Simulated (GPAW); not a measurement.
# H/Al(100): work function by functional and basis

Aim: the work function of both faces of H/Al(100), and its spread over functionals and bases.

Main program and level: GPAW 26.7.0; GPAW, PAW setups; slab in vacuum, relaxation, in the first sound run; inputs show where later runs differ.

### 1. Set-up

The cell holds 5 atoms: 4 Al and 1 H. Its edges and angles: a = 2.864 Å, b = 2.864 Å, c = 20.585 Å, α = 90.0°, β = 90.0°, γ = 90.0°. Vacuum lies along c.

### 2. Relaxing the atoms

Forces are removed first; all later runs use this geometry. The lowest 2 atoms are held at bulk positions and keep their forces.

run.py

```python
import json
import numpy as np
from ase import Atoms
from ase.constraints import FixAtoms
from ase.optimize import BFGS
from gpaw import GPAW, PW

slab = Atoms(
    ['Al', 'Al', 'Al', 'Al', 'H'],
    positions=[
        [1.43189, 1.43189, 7.00000],
        [0.00000, 0.00000, 9.02500],
        [1.43189, 1.43189, 11.05000],
        [0.00000, 0.00000, 13.07500],
        [1.43189, 0.00000, 13.58499]],
    cell=[[2.86378, 0.0, 0.0], [0.0, 2.86378, 0.0], [0.0, 0.0, 20.58499]],
    pbc=[True, True, False])

slab.calc = GPAW(mode=PW(500), xc='PBE', kpts={'size': (11, 11, 1), 'gamma': True},
                 occupations={'name': 'fermi-dirac', 'width': 0.1}, nbands='200%',
                 convergence={'density': 1e-05}, maxiter=200,
                 poissonsolver={'dipolelayer': 'xy'},
                 symmetry={'tolerance': 1e-3, 'extra_ids': [1, 1, 0, 0, 0]}, txt='slab.txt')
result = {}
slab.set_constraint(FixAtoms([0, 1]))
path = []
opt = BFGS(slab, maxstep=0.2)
opt.attach(lambda: path.append((slab.get_potential_energy(), slab.positions.tolist(), slab.get_forces().tolist())))
result['relaxed'] = bool(opt.run(fmax=0.03, steps=40))
result['path'] = path
energy = slab.get_potential_energy()
fermi = slab.calc.get_fermi_level()
v = slab.calc.get_electrostatic_potential().mean((0, 1)) - fermi
n = slab.calc.get_pseudo_density().mean((0, 1))
L = slab.cell[2, 2]
z = np.arange(len(v)) * L / len(v)
low, high = slab.positions[:, 2].min(), slab.positions[:, 2].max()
below, above = np.interp([low - 4.8, high + 4.8], z, v)
slopes = [np.interp(x, z, np.gradient(v, z)) for x in (low - 4.8, high + 4.8)]
eps = np.array([[slab.calc.get_eigenvalues(k, s) for k in range(len(slab.calc.get_ibz_k_points()))]
                for s in range(slab.calc.get_number_of_spins())]) - fermi
top, bottom = eps[eps < 0].max(), eps[eps > 0].min()
dipole = slab.get_dipole_moment()[2]
print(f'energy {energy:.4f} eV, Fermi level {fermi:.4f} eV, dipole {dipole:.5f} e A')
print(f'potential 4.8 A off the faces, from the Fermi level: lower {below:.4f} eV, upper {above:.4f} eV')
print(f'slope of the potential there: lower {slopes[0]:.5f}, upper {slopes[1]:.5f} eV/A')
print(f'nearest levels on the mesh: {top:.4f} and {bottom:.4f} eV')
print('magnetic moment', round(slab.get_magnetic_moment(), 3))
result.update(energy=energy, fermi=fermi, dipole=dipole, below=below, above=above, slopes=slopes, edges=[top, bottom],
              z=z.tolist(), v=v.tolist(), n=n.tolist(), positions=slab.positions.tolist(),
              forces=slab.get_forces(apply_constraint=False).tolist(), moments=slab.get_magnetic_moments().tolist())
json.dump(result, open('result.json', 'w'))
```

On the command line:

```
$ OMP_NUM_THREADS=1 OPENBLAS_NUM_THREADS=1 python run.py
```

Output:

```text
Step          Energy          fmax
BFGS:    0      -16.534447        2.538277
BFGS:    1      -16.689234        2.416115
BFGS:    2      -17.239380        0.856695
BFGS:    3      -17.280555        0.553835
BFGS:    4      -17.288527        0.450795
BFGS:    5      -17.313791        0.193953
BFGS:    6      -17.315653        0.160357
BFGS:    7      -17.317127        0.206661
BFGS:    8      -17.320518        0.259173
BFGS:    9      -17.326959        0.288985
BFGS:   10      -17.335919        0.250706
BFGS:   11      -17.342923        0.142215
BFGS:   12      -17.345428        0.039484
BFGS:   13      -17.345714        0.003574
energy -17.3126 eV, Fermi level 0.4524 eV, dipole 0.00364 e A
potential 4.8 A off the faces, from the Fermi level: lower 4.2040 eV, upper 4.1202 eV
slope of the potential there: lower -0.00062, upper 0.00002 eV/A
nearest levels on the mesh: -0.0083 and 0.0041 eV
magnetic moment 0.0
```

Run time: 6.4 min. Hardware: 1 thread of Arm Neoverse V2, shared host; peak memory 0.23 GiB.

The steps of the relaxation:

```
step  energy less that of the first step (eV)  largest force (eV/Å)
   1                                   0.0000                2.5383
   2                                  -0.1552                2.4161
   3                                  -0.7056                0.8567
   4                                  -0.7478                0.5538
   5                                  -0.7556                0.4508
   6                                  -0.7806                0.1940
   7                                  -0.7825                0.1604
   8                                  -0.7840                0.2067
   9                                  -0.7872                0.2592
  10                                  -0.7934                0.2890
  11                                  -0.8022                0.2507
  12                                  -0.8097                0.1422
  13                                  -0.8124                0.0395
  14                                  -0.8127                0.0036
```

The atoms that moved most (Å):

```
atom     dx     dy      dz  length
  H5  0.000  0.000   0.555   0.555
 Al4  0.000  0.000  -0.022   0.022
```

The relaxed structure:

```cif
data_structure
_symmetry_space_group_name_H-M 'P 1'
_symmetry_Int_Tables_number 1
_cell_length_a 2.8638
_cell_length_b 2.8638
_cell_length_c 20.5850
_cell_angle_alpha 90.000
_cell_angle_beta 90.000
_cell_angle_gamma 90.000
_cell_volume 168.82
loop_
_atom_site_label
_atom_site_type_symbol
_atom_site_fract_x
_atom_site_fract_y
_atom_site_fract_z
_atom_site_occupancy
Al1 Al 0.50000 0.50000 0.34005 1
Al2 Al 0.00000 0.00000 0.43843 1
Al3 Al 0.50000 0.50000 0.53664 1
Al4 Al 0.00000 0.00000 0.63410 1
H5 H 0.50000 0.00000 0.68691 1
```

This step gave:

| Quantity | Value |
| --- | --- |
| dipole along the normal | 0.003643 e·Å |
| levels nearest the Fermi level on the mesh | -0.008348, 0.004111 eV from the Fermi level |
| upper work function | 4.120 eV |
| lower work function | 4.204 eV |

The electrostatic potential energy of an electron (without an applied field's), less the Fermi level, planar mean by z:

```
z (Å)  electrostatic potential energy of an electron (without an applied field's), less the Fermi level, planar mean (eV)
  0.0                                                                                                                4.16
  0.5                                                                                                                4.20
  1.0                                                                                                                4.20
  1.5                                                                                                                4.20
  2.0                                                                                                                4.20
  2.5                                                                                                                4.20
  3.0                                                                                                                4.20
  3.5                                                                                                                4.20
  4.0                                                                                                                4.18
  4.5                                                                                                                4.12
  5.0                                                                                                                3.89
  5.5                                                                                                                3.10
  6.0                                                                                                               0.560
  6.5                                                                                                               -6.13
  7.0                                                                                                               -13.2
  7.5                                                                                                               -6.56
  8.0                                                                                                               -2.02
  8.5                                                                                                               -6.19
  9.0                                                                                                               -13.4
  9.5                                                                                                               -7.12
 10.0                                                                                                               -2.07
 10.5                                                                                                               -5.86
 11.0                                                                                                               -13.4
 11.5                                                                                                               -7.53
 12.0                                                                                                               -2.19
 12.5                                                                                                               -5.86
 13.0                                                                                                               -13.5
 13.5                                                                                                               -7.68
 14.0                                                                                                               -2.22
 14.5                                                                                                                1.69
 15.0                                                                                                                3.57
 15.5                                                                                                                4.00
 16.0                                                                                                                4.09
 16.5                                                                                                                4.11
 17.0                                                                                                                4.12
 17.5                                                                                                                4.12
 18.0                                                                                                                4.12
 18.5                                                                                                                4.12
 19.0                                                                                                                4.12
 19.5                                                                                                                4.12
 20.0                                                                                                                4.12
```

The pseudo valence density, planar mean oscillates, so the rows of the table below give means over windows of 1.91 Å about each position, cut where the curve ends. Its maxima inside the range that stand out by 2 % of the span (Å: e/Å³): 6.5: 0.159, 8.4: 0.201, 10.3: 0.202, 12.2: 0.206, 13.9: 0.223. Its minima: 7.1: 0.131, 9.0: 0.133, 11.1: 0.128, 13.0: 0.130.

Pseudo valence density, planar mean against z; means over each step:

```
z (Å)  pseudo valence density, planar mean (e/Å³)
 0.95                                      6.2e-7
 2.86                                      1.1e-4
 4.77                                      0.0136
 6.68                                       0.140
 8.59                                       0.179
10.50                                       0.180
12.41                                       0.182
14.32                                       0.133
16.23                                     0.00212
18.14                                      6.9e-6
```

The relaxation lowered the energy of the cell by 0.813 eV (energies extrapolated to zero smearing; the optimiser's log prints free energies). The largest force left on a free atom is 0.0036 eV/Å.

### 3. Plane waves, PBE

With the geometry fixed, the planar mean of the potential gives the vacuum level on each side.

This step: GPAW, PAW setups; slab in vacuum (GPAW 26.7.0).

Changes to run.py since step 2:

```diff
@@ -3,4 +3,2 @@
 from ase import Atoms
-from ase.constraints import FixAtoms
-from ase.optimize import BFGS
 from gpaw import GPAW, PW
@@ -12,5 +10,5 @@
         [0.00000, 0.00000, 9.02500],
-        [1.43189, 1.43189, 11.05000],
-        [0.00000, 0.00000, 13.07500],
-        [1.43189, 0.00000, 13.58499]],
+        [1.43189, 1.43189, 11.04676],
+        [-0.00000, 0.00000, 13.05301],
+        [1.43189, -0.00000, 14.13996]],
     cell=[[2.86378, 0.0, 0.0], [0.0, 2.86378, 0.0], [0.0, 0.0, 20.58499]],
@@ -22,10 +20,4 @@
                  poissonsolver={'dipolelayer': 'xy'},
-                 symmetry={'tolerance': 1e-3, 'extra_ids': [1, 1, 0, 0, 0]}, txt='slab.txt')
+                 symmetry={'tolerance': 1e-3}, txt='slab.txt')
 result = {}
-slab.set_constraint(FixAtoms([0, 1]))
-path = []
-opt = BFGS(slab, maxstep=0.2)
-opt.attach(lambda: path.append((slab.get_potential_energy(), slab.positions.tolist(), slab.get_forces().tolist())))
-result['relaxed'] = bool(opt.run(fmax=0.03, steps=40))
-result['path'] = path
 energy = slab.get_potential_energy()
```

Output:

```text
energy -17.3126 eV, Fermi level 0.4524 eV, dipole 0.00365 e A
potential 4.8 A off the faces, from the Fermi level: lower 4.2040 eV, upper 4.1202 eV
slope of the potential there: lower -0.00062, upper 0.00002 eV/A
nearest levels on the mesh: -0.0083 and 0.0041 eV
magnetic moment 0.0
```

The job ended after 35 s (1 thread; peak memory 0.22 GiB).

This step gave:

| Item | Value |
| --- | --- |
| dipole along the normal | 0.003647 e·Å |
| levels nearest the Fermi level on the mesh | -0.008349, 0.004112 eV from the Fermi level |

The electrostatic potential energy of an electron (without an applied field's), less the Fermi level, planar mean oscillates, so the rows of the table below give means over windows of 1 Å about each position, cut where the curve ends. Its maxima inside the range that stand out by 2 % of the span (Å: eV): 8.0: -2.01, 10.0: -2.05, 12.0: -2.17. Its minima: 7.0: -13.2, 9.1: -13.5, 11.1: -13.6, 13.1: -13.7.

Electrostatic potential energy of an electron (without an applied field's), less the Fermi level, planar mean against z; means over each step:

```
z (Å)  electrostatic potential energy of an electron (without an applied field's), less the Fermi level, planar mean (eV)
    0                                                                                                                4.19
    1                                                                                                                4.20
    2                                                                                                                4.20
    3                                                                                                                4.20
    4                                                                                                                4.17
    5                                                                                                                3.80
    6                                                                                                              -0.156
    7                                                                                                               -10.5
    8                                                                                                               -3.53
    9                                                                                                               -10.7
   10                                                                                                               -3.60
   11                                                                                                               -10.7
   12                                                                                                               -3.76
   13                                                                                                               -10.8
   14                                                                                                               -2.39
   15                                                                                                                3.34
   16                                                                                                                4.08
   17                                                                                                                4.12
   18                                                                                                                4.12
   19                                                                                                                4.12
   20                                                                                                                4.12
```

The pseudo valence density, planar mean by z:

z (Å), pseudo valence density, planar mean (e/Å³) and a bar from the least value:
```
     0.00      0.000 
     0.57      0.000 
     1.14      0.000 
     1.72      0.000 
     2.29      0.000 
     2.67      0.000 
     3.24      0.000 
     3.81      0.001 
     4.38      0.002 
     4.96      0.010 #
     5.53      0.038 #####
     6.10      0.107 ###############
     6.67      0.158 ######################
     7.24      0.162 #######################
     7.62      0.198 ############################
     8.20      0.198 ############################
     8.77      0.166 #######################
     9.34      0.173 ########################
     9.91      0.199 ############################
    10.48      0.201 ############################
    11.05      0.128 ##################
    11.63      0.201 ############################
    12.20      0.206 #############################
    12.77      0.167 #######################
    13.15      0.131 ##################
    13.72      0.214 ##############################
    14.30      0.171 ########################
    14.87      0.040 ######
    15.44      0.007 #
    16.01      0.001 
    16.58      0.000 
    17.15      0.000 
    17.73      0.000 
    18.11      0.000 
    18.68      0.000 
    19.25      0.000 
    19.82      0.000 
    20.39      0.000
```

The potential is flat to 6.2e-4 eV/Å where it is read, so the vacuum is wide enough.

(Part 1 of 3 ends here.)

[Logs are printed without paths, hosts, clocks, repeated set-up lines and the standing remarks that a program may print on its own settings, such as how far it seeks lower states.]

[Hosts, paths, dates, database ids (printed as entryN), source tags and the programs' standing remarks are cut or masked in the printed files.]
